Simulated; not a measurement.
# Gaps and forces of twisted h-SiC/h-AlN monolayer on bilayer, 27.80° (78 atoms) up the ladder of functionals

What does exact exchange change in twisted h-SiC/h-AlN monolayer on bilayer, 27.80° (78 atoms)?

Method: Kohn-Sham DFT, PBE+D4, PAW (set soft_2), plane waves.

This is a report of a sequence of runs, with most program output left out.

## Step 1: The structure

The cell holds 78 atoms: 26 Si, 26 C, 13 Al and 13 N. Its edges and angles: a = 11.231 Å, b = 11.231 Å, c = 18.580 Å, α = 90.0°, β = 90.0°, γ = 120.0°. It derives from SiC and AlN. h-SiC (a = 3.1 Å) under h-AlN (a = 3.13 Å), monolayer on bilayer, commensurate cell of 13 unit cells a layer, twist 27.80 deg, both strained to the mean lattice constant; facing planes 3.19, 3.39 Å apart; 12 Å of vacuum; layers as built, displaced by a Gaussian of 0.01 Å. Regions: layer 1, 26 atoms (13 Si and 13 C); layer 2, 26 atoms (13 Si and 13 C); layer 3, 26 atoms (13 Al and 13 N). Vacuum lies along c.

What the set-up can't give: Sampling is at Γ alone, for a cell whose shortest periodic width is 10 Å.

## Step 2: Plane-wave single point

The first run fixes the reference, at a cutoff of 420 eV.

input.yaml reads:

```yaml
crystal:
  lattice:
    - [11.2313, 0.0, 0.0]
    - [-5.61565, 9.72659, 0.0]
    - [0.0, 0.0, 18.58]
  atoms:
    - { symbol: Si, position: [0.12921, 0.17975, 0.32384] }
    - { symbol: C, position: [0.17854, 0.05094, 0.32337] }
    - { symbol: Si, position: [0.20581, 0.48788, 0.32338] }
    - { symbol: C, position: [0.25726, 0.35848, 0.32316] }
    [... 68 atom lines left out ...]
    - { symbol: Al, position: [0.20442, 0.71819, 0.67627] }
    - { symbol: "N", position: [0.25516, 0.89562, 0.67709] }
    - { symbol: Al, position: [0.9732, 0.40944, 0.6778] }
    - { symbol: "N", position: [0.02478, 0.58877, 0.67675] }
    - { symbol: Al, position: [0.89894, 0.63945, 0.67646] }
    - { symbol: "N", position: [0.94972, 0.82048, 0.6773] }
kpoints:
  mp_grid: { grid: [1, 1, 1] }
hamiltonian:
  xc: pbe
  dispersion: d4
scf:
  occupations: { method: fixed }
output:
  forces: true
  populations: true
  dos:
    method: { smearing: { sigma: 0.08 } }
    de: 0.1
    projected:
      site_lists:
        Al: [Al]
        C: [C]
        "N": ["N"]
        Si: [Si]
        layer_1: [0, 1, 2, 3, 4, 5, 6, 7, 8, 9, 10, 11, 12, 13, 14, 15, 16, 17, 18, 19, 20, 21, 22, 23, 24, 25]
        layer_2: [26, 27, 28, 29, 30, 31, 32, 33, 34, 35, 36, 37, 38, 39, 40, 41, 42, 43, 44, 45, 46, 47, 48, 49, 50, 51]
        layer_3: [52, 53, 54, 55, 56, 57, 58, 59, 60, 61, 62, 63, 64, 65, 66, 67, 68, 69, 70, 71, 72, 73, 74, 75, 76, 77]
  eigenvalues: true
  write_density: true
  write_potential: true
  volumetric_format: npy
```

Started as:

```sh
$ dft run input.yaml --threads 4 --pin off --max-ram 8192MiB --backend cpu --events-out ev --progress --plain --runs-dir out
```

The job ended after 25 s (4 threads of Arm Neoverse V1, shared host; peak memory 1.9 GiB).

The program notes that the dispersion model switches parameters near this geometry and the exchange-correlation potential is rough where the density is thin.

Numbers from this run:

| Property | Result |
| --- | --- |
| free energy | -35059.8175 eV |
| free energy per atom | -449.4848 eV/atom |
| SCF cycles | 9 |
| r.m.s. force component | 0.3323 eV/Å |
| longest force | 1.111 eV/Å |
| Fermi energy | 0.6039 eV |
| gap (highest filled to lowest empty level) | 2.078 eV |
| spilling of the projection | 0.01136 |

The r.m.s. force component of 0.33 eV/Å sets the scale for the differences below.

## Step 3: Functional HSE06+D4

HSE06 mixes in a quarter of exact exchange at short range, which counters self-interaction, at a higher cost. Besides, the parameters of the dispersion term change with the functional.

This step: Kohn-Sham DFT, HSE06+D4, PAW (set soft_2), plane waves.

input.yaml: that of step 2 with these lines changed.

```diff
@@ -10,3 +10,3 @@
 hamiltonian:
-  xc: pbe
+  xc: hse06
   dispersion: d4
@@ -30,4 +30 @@
   eigenvalues: true
-  write_density: true
-  write_potential: true
-  volumetric_format: npy
```

It took 4 min on 4 threads; peak memory 4.2 GiB.

Forces differ from the reference by 16 meV/Å r.m.s., 4.9 % of their size; the gap by +0.84 eV. It took 4 min and 19 cycles; the reference's time can't be set against it, since the two runs asked for unlike analyses. The program warns that the dispersion model switches parameters near this geometry, so part of the change in forces and pressure may be an artefact.

Read from the output:

```yaml
free_energy: -35075.7002 eV
free_energy_per_atom: -449.6885 eV/atom
scf_cycles: 19
r_m_s_force_component: 0.3394 eV/Å
longest_force: 1.151 eV/Å
fermi_energy: 0.03423 eV
spacing_of_highest_filled_and_lowest_empty_level: 2.923 eV
spilling_of_the_projection: 0.01215
```

Length of the force by element:

```csv
element,coordination,atoms,mean length of the force (eV/Å),spread,least,most
Al,all,13,0.529,0.260,0.265,1.06
C,all,26,0.529,0.221,0.138,1.15
N,all,13,0.498,0.193,0.243,0.899
Si,all,26,0.591,0.205,0.198,0.994
```

Löwdin charges by element (they lack the spilled electrons, 0.049 e an atom on average):

```csv
element,coordination,atoms,mean charge (e),spread,least,most
Al,all,13,1.19,0.0035,1.19,1.2
C,all,26,-1.03,0.0079,-1.05,-1.02
N,all,13,-1.12,0.0044,-1.13,-1.12
Si,all,26,1.14,0.014,1.12,1.16
```

By region:

```csv
region,atoms,mean length of the force (eV/Å)
layer 1,26,0.548
layer 2,26,0.572
layer 3,26,0.514
```

Density of states as counts of states in windows of 1 eV (from the Fermi level), total and the larger projections:

```csv
from (eV),to (eV),total,layer 1,C p,layer 2,layer 3,Si p,N p
-14,-13,16.8,1.9,0.7,9.9,4.9,2.4,0.0
-13,-12,12.0,11.3,0.3,0.6,0.0,4.0,0.0
-12,-11,12.0,0.6,0.3,11.3,0.0,4.0,0.0
-11,-9,0.0,0.0,0.0,0.0,0.0,0.0,0.0
-9,-8,24.0,12.0,12.6,11.8,0.0,2.9,0.0
-8,-7,0.0,0.0,0.0,0.0,0.0,0.0,0.0
-7,-6,0.1,0.1,0.0,0.0,0.0,0.0,0.0
-6,-5,38.7,13.7,14.9,12.7,12.0,5.1,8.2
-5,-4,34.8,13.2,16.2,14.5,6.8,10.0,4.9
-4,-3,26.8,16.0,12.6,3.8,6.8,6.9,5.0
-3,-2,38.5,5.3,13.0,14.0,18.8,5.9,13.9
-2,-1,46.2,11.2,18.1,12.3,21.8,5.3,19.0
-1,0,23.3,5.0,10.5,7.1,10.4,1.6,9.7
0,1,1.7,0.2,1.0,0.9,0.5,0.1,0.5
1,2,0.0,0.0,0.0,0.0,0.0,0.0,0.0
2,3,4.9,3.2,0.7,1.2,0.2,3.6,0.0
3,4,17.9,7.8,2.2,6.8,1.6,11.7,0.2
4,5,7.7,2.1,0.7,2.6,1.0,2.9,0.1
```

The curve was stored every 0.10 eV, coarse against its broadening of 0.08 eV, so these counts are rough.

With fixed occupations the program's Fermi level is the highest filled level; weight inside the gap is the broadening of levels at its edges.

Between -16 and -14 eV lie 37 more states.

The levels nearest the highest filled one (over half full), pooled over k-points and spins:

```csv
level less the highest filled one (eV),occupation
-0.350,2
-0.255,2
-0.244,2
-0.0873,2
-0.0604,2
0,2
2.92,0
2.97,0
2.98,0
3.03,0
3.06,0
3.09,0
```

## Step 4: Functional r2SCAN+D4 (500 eV)

The meta-GGA r2SCAN uses the kinetic energy density as well as the density and its gradient. Besides, the parameters of the dispersion term change with the functional and the cutoff goes from 420 to 500 eV.

This step: Kohn-Sham DFT, r2SCAN+D4, PAW (set soft_2), plane waves.

input.yaml: that of step 3 with these lines changed.

```diff
@@ -10,3 +10,3 @@
 hamiltonian:
-  xc: hse06
+  xc: r2scan
   dispersion: d4
```

Run time: 68 s. Hardware: 4 threads; peak memory 6.1 GiB; 4.4 min of CPU time.

Forces differ from the reference by 45 meV/Å r.m.s., 14 % of their size; the gap by +0.28 eV. It took 68 s and 9 cycles; the reference's time can't be set against it, since the two runs asked for unlike analyses. The program warns that the dispersion model switches parameters near this geometry, so part of the change in forces and pressure may be an artefact.

## Step 5: Functional LDA (no dispersion)

LDA has no gradient correction and tends to overbind. Besides, the dispersion term is dropped.

This step: Kohn-Sham DFT, LDA, PAW (set soft_2), plane waves.

input.yaml: that of step 4 with these lines changed.

```diff
@@ -10,4 +10,3 @@
 hamiltonian:
-  xc: r2scan
-  dispersion: d4
+  xc: lda
 scf:
```

Wall time 20 s (4 threads); peak memory 1.7 GiB; 76 s of CPU time.

Keys that differ from the reference: hamiltonian.dispersion removed and hamiltonian.xc = "lda".

Forces differ from the reference by 34 meV/Å r.m.s., 10 % of their size; the gap by -0.037 eV.

## Step 6: Functional HSE06+D4, support functions

HSE06 mixes in a quarter of exact exchange at short range, which counters self-interaction, at a higher cost. Besides, the basis becomes support functions.

This step: Kohn-Sham DFT, HSE06+D4, PAW (set soft_2), localised support functions (medium).

input.yaml: that of step 5 with these lines changed.

```diff
@@ -10,5 +10,9 @@
 hamiltonian:
-  xc: lda
+  xc: hse06
+  dispersion: d4
 scf:
   occupations: { method: fixed }
+  eigensolver: { kind: { support_functions: { accuracy: medium } } }
+  mixing: { beta: 0.4 }
+  max_iter: 150
 output:
@@ -28,2 +32 @@
         layer_3: [52, 53, 54, 55, 56, 57, 58, 59, 60, 61, 62, 63, 64, 65, 66, 67, 68, 69, 70, 71, 72, 73, 74, 75, 76, 77]
-  eigenvalues: true
```

Wall time 5.6 s (4 threads); peak memory 0.58 GiB.

The run ended with an error.

The program's message: “Error: memory limit exceeded: the `scf loop` phase needs 11.76 GiB against the run's memory maximum of 8.00 GiB; largest carriers: support functions 10.04 GiB, unmodelled-tail allowance 0.36 GiB, kept …”

The refusal is over memory: the job needs 11.76 GiB where 8.00 GiB were allowed.

## Step 7: Functional HSE06+D4, support functions

After the refusal for memory the run is tried again with basis.xc_grid typed, in the hope of saving memory. Against the reference, the functional becomes HSE06, the basis becomes support functions and the exchange-correlation grid changes.

input.yaml: that of step 6 with these lines changed.

```diff
@@ -32 +32,3 @@
         layer_3: [52, 53, 54, 55, 56, 57, 58, 59, 60, 61, 62, 63, 64, 65, 66, 67, 68, 69, 70, 71, 72, 73, 74, 75, 76, 77]
+basis:
+  xc_grid: 1
```

It took 5.7 s on 4 threads; peak memory 0.58 GiB.

The run ended with an error.

The program's message: “Error: memory limit exceeded: the `scf loop` phase needs 11.74 GiB against the run's memory maximum of 8.00 GiB; largest carriers: support functions 10.04 GiB, unmodelled-tail allowance 0.36 GiB, kept …”

The refusal is over memory: the job needs 11.74 GiB where 8.00 GiB were allowed.

## Step 8: Functional PBE0+D4

PBE0 mixes in a quarter of exact exchange at all ranges. Besides, the parameters of the dispersion term change with the functional.

This step: Kohn-Sham DFT, PBE0+D4, PAW (set soft_2), plane waves.

input.yaml, the sections that differ from step 7:

```yaml
hamiltonian:
  xc: pbe0
  dispersion: d4
scf:
  occupations: { method: fixed }
output:
  forces: true
  populations: true
  dos:
    method: { smearing: { sigma: 0.08 } }
    de: 0.1
    projected:
      site_lists:
        Al: [Al]
        C: [C]
        "N": ["N"]
        Si: [Si]
        layer_1: [0, 1, 2, 3, 4, 5, 6, 7, 8, 9, 10, 11, 12, 13, 14, 15, 16, 17, 18, 19, 20, 21, 22, 23, 24, 25]
        layer_2: [26, 27, 28, 29, 30, 31, 32, 33, 34, 35, 36, 37, 38, 39, 40, 41, 42, 43, 44, 45, 46, 47, 48, 49, 50, 51]
        layer_3: [52, 53, 54, 55, 56, 57, 58, 59, 60, 61, 62, 63, 64, 65, 66, 67, 68, 69, 70, 71, 72, 73, 74, 75, 76, 77]
  eigenvalues: true
# crystal, kpoints: as in step 7
# basis: removed
```

Wall time 4 min (4 threads); peak memory 4.2 GiB; 15 min of CPU time.

Forces differ from the reference by 16 meV/Å r.m.s., 4.8 % of their size; the gap by +1.6 eV. It took 4 min and 19 cycles; the reference's time can't be set against it, since the two runs asked for unlike analyses. The program warns that the dispersion model switches parameters near this geometry, so part of the change in forces and pressure may be an artefact.

## Step 9: Functional PBEsol+D4

PBEsol restores the gradient expansion of exchange for slowly varying densities and usually gives shorter bonds in solids than PBE. Besides, the parameters of the dispersion term change with the functional.

This step: Kohn-Sham DFT, PBEsol+D4, PAW (set soft_2), plane waves.

input.yaml: that of step 8 with these lines changed.

```diff
@@ -10,3 +10,3 @@
 hamiltonian:
-  xc: pbe0
+  xc: pbesol
   dispersion: d4
```

Elapsed: 22 s, on 4 threads; peak memory 1.9 GiB; 84 s of CPU time.

Forces differ from the reference by 19 meV/Å r.m.s., 5.7 % of their size; the gap by -0.033 eV. The program warns that the dispersion model switches parameters near this geometry, so part of the change in forces and pressure may be an artefact.

## Step 10: Functional B3LYP+D4

B3LYP mixes in a fifth of exact exchange at all ranges, with LYP correlation. Besides, the parameters of the dispersion term change with the functional.

This step: Kohn-Sham DFT, B3LYP+D4, PAW (set soft_2), plane waves.

input.yaml: that of step 9 with these lines changed.

```diff
@@ -10,3 +10,3 @@
 hamiltonian:
-  xc: pbesol
+  xc: b3lyp
   dispersion: d4
```

Elapsed: 4 min, on 4 threads; peak memory 4.1 GiB; 15 min of CPU time.

Forces differ from the reference by 55 meV/Å r.m.s., 17 % of their size; the gap by +1.3 eV. It took 4 min and 20 cycles; the reference's time can't be set against it, since the two runs asked for unlike analyses. The program warns that the dispersion model switches parameters near this geometry, so part of the change in forces and pressure may be an artefact.

Runs without a result: functional HSE06+D4, support functions (refused); functional HSE06+D4, support functions (refused).

## Step 11: All settings compared

Each row is set against the plane-wave reference (Kohn-Sham DFT, PBE+D4, PAW (set soft_2), plane waves; r.m.s. force component 0.332 eV/Å). Times are for 4 threads of Arm Neoverse V1, shared host. The reference's time includes grids, which some other runs skip.

```csv
run,"Δ force, r.m.s. (meV/Å)",share of r.m.s. force (%),Δ gap (eV),cycles,time,host memory (GiB)
reference,-,-,-,9,25 s,1.9
functional HSE06+D4 ‡,16.1,4.85,0.844,19,4 min,4.2
functional r2SCAN+D4 (500 eV) ‡,45.2,13.6,0.275,9,68 s,6.1
functional LDA (no dispersion),34.2,10.3,-0.0368,9,20 s,1.7
functional PBE0+D4 ‡,15.8,4.76,1.57,19,4 min,4.2
functional PBEsol+D4 ‡,18.9,5.69,-0.0327,9,22 s,1.9
functional B3LYP+D4 ‡,54.9,16.5,1.32,20,4 min,4.1
```

‡ The program warns that the dispersion model switches parameters near this geometry, so part of these differences may be an artefact.

## Step 12: What the reference run shows

The comparisons rest on this run, so its electronic structure is set out here.

Length of the force by element:

```csv
element,coordination,atoms,mean length of the force (eV/Å),spread,least,most
Al,all,13,0.528,0.254,0.276,1.05
C,all,26,0.511,0.213,0.144,1.11
N,all,13,0.493,0.190,0.242,0.882
Si,all,26,0.578,0.203,0.206,0.979
```

Löwdin charges by element (they lack the spilled electrons, 0.045 e an atom on average):

```csv
element,coordination,atoms,mean charge (e),spread,least,most
Al,all,13,1.15,0.0037,1.15,1.16
C,all,26,-0.995,0.0083,-1.01,-0.983
N,all,13,-1.09,0.0046,-1.10,-1.08
Si,all,26,1.10,0.0133,1.07,1.12
```

By region:

```csv
region,atoms,mean length of the force (eV/Å)
layer 1,26,0.536
layer 2,26,0.554
layer 3,26,0.511
```

Density of states as counts of states in windows of 1 eV (from the Fermi level), total and the larger projections:

```csv
from (eV),to (eV),total,layer 1,C p,layer 2,layer 3,Si p,N p
-14,-13,15.6,1.3,0.1,1.8,12.4,0.3,0.1
-13,-12,35.0,11.0,1.4,11.5,12.2,4.8,0.0
-12,-11,9.6,9.0,0.3,0.5,0.0,3.1,0.0
-11,-10,14.4,2.9,0.4,11.4,0.0,4.7,0.0
-10,-9,0.0,0.0,0.0,0.0,0.0,0.0,0.0
-9,-8,1.7,1.6,0.9,0.1,0.0,0.2,0.0
-8,-7,22.3,10.4,11.5,11.7,0.0,2.8,0.0
-7,-6,0.0,0.0,0.0,0.0,0.0,0.0,0.0
-6,-5,14.1,11.6,7.5,1.9,0.4,2.5,0.3
-5,-4,46.1,13.2,19.6,20.7,11.8,9.7,8.0
-4,-3,34.0,12.8,12.0,8.0,12.8,8.4,9.1
-3,-2,42.0,10.1,16.4,14.2,17.3,7.4,12.6
-2,-1,42.4,11.8,17.3,10.8,19.1,5.2,16.2
-1,0,30.6,5.1,11.9,9.2,15.4,2.4,14.1
0,1,0.8,0.1,0.4,0.4,0.4,0.1,0.4
1,2,0.5,0.3,0.1,0.1,0.0,0.3,0.0
2,3,21.4,10.5,3.1,7.3,1.8,14.0,0.3
3,4,10.2,3.2,1.1,3.6,1.2,3.7,0.2
4,5,48.2,20.7,8.1,9.6,7.5,10.6,1.1
```

The curve was stored every 0.100 eV, coarse against its broadening of 0.08 eV, so these counts are rough.

With fixed occupations the program's Fermi level is the highest filled level; weight inside the gap is the broadening of levels at its edges.

Between -15 and -14 eV lie 3 more states.

The levels nearest the highest filled one (over half full), pooled over k-points and spins:

```csv
level less the highest filled one (eV),occupation
-0.367,2
-0.263,2
-0.255,2
-0.0876,2
-0.066,2
0,2
2.08,0
2.13,0
2.13,0
2.18,0
2.20,0
2.24,0
```

Planar average of the electrostatic potential energy along the normal, with the Fermi level as zero, after a running mean with a triangular window 4 Å wide at its base:

```csv
height (Å),potential energy (eV)
0.0,4.91
0.6,4.89
1.0,4.87
1.6,4.85
2.1,4.82
2.7,4.76
3.1,4.62
3.7,3.84
4.2,2.16
4.8,-1.43
5.2,-4.33
5.8,-7.13
6.4,-6.64
6.8,-4.71
7.4,-2.99
7.9,-3.09
8.5,-5.01
8.9,-6.71
9.5,-6.45
10.0,-4.38
10.6,-1.55
11.0,-0.49
11.6,-1.13
12.0,-2.50
12.6,-3.38
13.2,-1.95
13.7,-0.02
14.3,2.59
14.7,4.00
15.3,4.81
15.8,4.95
16.4,4.98
16.8,4.98
17.4,4.96
17.8,4.94
18.4,4.92
```

Valence density in the ca plane at fractional y = 0.049, with atoms of C and Si and N within 0.2 Å of it. It is the smooth field of the valence electrons, not physical close to the nuclei.

Values in e/Å³, 13 rows by 16 columns, each cell a mean:
```
0.0 0.0 0.0 0.0 0.2 0.5 0.1 0.5 0.5 0.1 0.5 0.4 0.0 0.0 0.0 0.0
0.0 0.0 0.0 0.0 0.3 0.7 0.1 0.3 0.3 0.1 1.9 1.4 0.0 0.0 0.0 0.0
0.0 0.0 0.0 0.0 0.1 0.2 0.1 0.7 0.7 0.1 0.7 0.5 0.0 0.0 0.0 0.0
0.0 0.0 0.0 0.0 0.1 0.1 0.1 0.8 0.8 0.1 0.1 0.1 0.0 0.0 0.0 0.0
0.0 0.0 0.0 0.0 0.2 0.3 0.1 0.2 0.2 0.1 0.5 0.4 0.0 0.0 0.0 0.0
0.0 0.0 0.0 0.0 0.2 0.3 0.1 0.1 0.1 0.1 0.5 0.4 0.0 0.0 0.0 0.0
0.0 0.0 0.0 0.0 0.2 0.5 0.1 0.4 0.4 0.1 0.2 0.1 0.0 0.0 0.0 0.0
0.0 0.0 0.0 0.0 0.3 0.7 0.1 0.3 0.3 0.1 0.1 0.1 0.0 0.0 0.0 0.0
0.0 0.0 0.0 0.0 0.2 0.4 0.1 0.1 0.1 0.0 0.1 0.1 0.0 0.0 0.0 0.0
0.0 0.0 0.0 0.0 0.3 0.7 0.1 0.2 0.2 0.0 0.1 0.1 0.0 0.0 0.0 0.0
0.0 0.0 0.0 0.0 0.6 1.4 0.2 0.2 0.2 0.1 0.5 0.4 0.0 0.0 0.0 0.0
0.0 0.0 0.0 0.0 0.3 0.6 0.1 0.5 0.4 0.1 0.5 0.3 0.0 0.0 0.0 0.0
0.0 0.0 0.0 0.0 0.1 0.1 0.1 0.8 0.7 0.1 0.1 0.1 0.0 0.0 0.0 0.0
```
Columns run along c (18.6 Å), rows up along a (11.2 Å). Atoms in or near the plane, at fractional coordinates: C at (0.32, 0.18), Si at (0.49, 0.18), N at (0.68, 0.87).

(Continued in part 2 of 2.)

[Logs are printed without paths, hosts, clocks, repeated set-up lines and the standing remarks that a program may print on its own settings, such as how far it seeks lower states.]

[Hosts, paths, dates, database ids (printed as entryN), source tags and the programs' standing remarks are cut or masked in the printed files.]
